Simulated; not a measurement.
```
! title: The 3-layer 1T-ZrS2 (AA) between two gates
! method: plane-wave DFT, r2SCAN-D4, built-in PAW (and 2 further levels or steps)
! program: unnamed code
! settings of one run: cutoff 500 eV, 24×24×1 k-mesh, Fermi-Dirac occupations, smearing width 0.02585 eV, 3 layers, stack 3-layer 1T-ZrS2 (AA), gates two, opposite, displacement field 0, distance from the layer to a gate 6 Å
! cost: 8 runs, 12 min in all on 8 threads of Arm Neoverse V2, shared host (the runs of this entry)
! notes: The program’s warnings: xc potential rough in thin density. Spin-orbit coupling is left out.
! gap with uncharged gates: 1.47 eV
! electrostatic distance between the gates: 12.7 Å
! geometric distance between the gates: 26.8 Å
! gap at 4.34 V/nm: 0.492 eV
CELL_PARAMETERS angstrom
3.68157 0.00000 0.00000
-1.84079 3.18833 0.00000
0.00000 0.00000 60.25830
ATOMIC_POSITIONS crystal
S 0.66667 0.33333 0.37754
Zr 0.00000 0.00000 0.40140
S 0.33333 0.66667 0.42527
S 0.66667 0.33333 0.47614
Zr 0.00000 0.00000 0.50000
S 0.33333 0.66667 0.52386
S 0.66667 0.33333 0.57473
Zr 0.00000 0.00000 0.59860
S 0.33333 0.66667 0.62246
```

[Logs are printed without paths, hosts, clocks, repeated set-up lines and the standing remarks that a program may print on its own settings, such as how far it seeks lower states.]

[Hosts, paths, dates, database ids (printed as entryN), source tags and the programs' standing remarks are cut or masked in the printed files.]

[Maps of the electrostatic potential energy from the program leave out the sawtooth potential of an applied field or a dipole correction, so their vacuum need not be flat; planar profiles and work functions include it.]
